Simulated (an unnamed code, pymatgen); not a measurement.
## Sn₃PbS₄, a series: vacancies on the S site 5

Space group Pm (no. 6), a = 4.4964 Å, b = 4.0081 Å, c = 11.4741 Å, β = 90.36°.

```
site  atom       x    y       z
  1b    Pb  0.3689  1/2  0.6208
  1a    Sn  0.8632    0  0.8788
  1a    Sn  0.6365    0  0.3709
  1b    Sn  0.1347  1/2  0.1151
  1a     S  0.9527    0  0.6546
  1a     S  0.5137    0  0.1501
  1b     S  0.0119  1/2  0.3438
  1b     S  0.4823  1/2  0.8576
```

A made-up structure: cell and coordinates come from a r2SCAN relaxation of a made-up starting structure.

Calculated pattern (pymatgen): kinematic powder X-ray diffraction, neutral independent atoms without anomalous dispersion, Lorentz-polarisation factor of an unpolarised beam without monochromator, isotropic B of 0.57 Å² (Pb), 0.63 Å² (Sn) and 1.04 Å² (S). The library's third form-factor coefficient of Sn was corrected from 2.118 to 2.78.

Radiation: X-rays of λ = 1.2398 Å; lines of intensity 0.1 or more. Sites are counted in the order of the table. The series: vacancies on the S site 5. At x = 0.3 the mixed sites hold 0.7 S (multiplicity 1), and the other members scale with x.

The cell is held, so positions stay and only intensities move (strongest line of each pattern = 100).

```csv
2θ (°),hkl,x = 0,0.02,0.3
6.19,001,21.4,20.9,14.3
12.41,002,6.8,6.7,4.9
15.85,100,3.4,3.5,4.2
16.99,1 0 -1,13.4,13.4,14.0
17.07,101,25.3,25.3,26.0
17.79,010,3.0,3.0,3.7
18.66,003,4.7,4.6,3.7
18.86,011,5.7,5.8,6.8
20.11,1 0 -2,55.2,55.2,55.0
20.24,102,51.0,50.9,49.0
21.75,012,100.0,100.0,100.0
23.92,110,82.4,82.0,77.5
24.49,1 0 -3,4.7,4.7,5.1
24.65,103,3.3,3.3,3.7
24.70,1 1 -1,63.9,63.5,58.3
24.75,111,43.7,43.5,39.9
24.96,004,82.6,82.3,77.6
```

Among lines that reach an intensity of 2 and stay in both lists, at x = 0.3 100 rises most in proportion (3.4 to 4.2) and 001 falls most (21.4 to 14.3). Each list is scaled to its own strongest line, so a change of that line moves all others; ratios of lines are what counts.

Q: Read x from I(100) = 3.93, I(001) = 16.47.

The ratio I(100)/I(001) runs 0.160 at 0, 0.166 at 0.02, 0.293 at 0.3. The sample's 0.239 interpolates to 0.199 on a logarithmic scale of the ratio; the value used was 0.2.

The same ends with neutrons of λ = 1.225 Å (no thermal factor), 2θ from 1° to 25°, the lines of either list (24 at most); a dash means under 0.1:

```
2θ (°)     hkl  x = 0    0.3
  6.12     001    8.0    3.8
 12.26     002    4.4    2.9
 15.66     100    1.5    2.5
 16.79  1 0 -1    5.8    7.3
 16.86     101   10.7   13.0
 17.58     010    1.4    2.4
 18.43     003    2.9    2.1
 18.63     011    2.7    4.4
 19.87  1 0 -2   43.6   48.0
 20.00     102   41.8   43.2
 21.49     012   57.6   64.9
 23.63     110   82.5   82.8
 24.20  1 0 -3    0.8    1.2
 24.35     103    1.0    1.4
 24.40  1 1 -1   83.7   80.6
 24.45     111   64.7   62.7
 24.66     004  100.0  100.0
```

Wall times in the study that this comes from, which may hold more runs than are used here (Sn3PbS4), all on 4 threads of Intel Xeon at 2.60GHz (Ice Lake), shared host:

| program | run | level | atoms | k-mesh | cutoff | runs | wall time |
| --- | --- | --- | --- | --- | --- | --- | --- |
| pymatgen | X-ray powder pattern | – | – | – | – | 4 | 1.4 to 1.6 s each |
| pymatgen | neutron powder pattern | – | – | – | – | 2 | 1.5 s each |
| unnamed code | cell relaxation | r2SCAN | 8 | 6×6×3 | 500 eV | 1 | 2.1 min |

[Logs are printed without paths, hosts, clocks, repeated set-up lines and the standing remarks that a program may print on its own settings, such as how far it seeks lower states.]

[A formula made up here can match a known compound.]
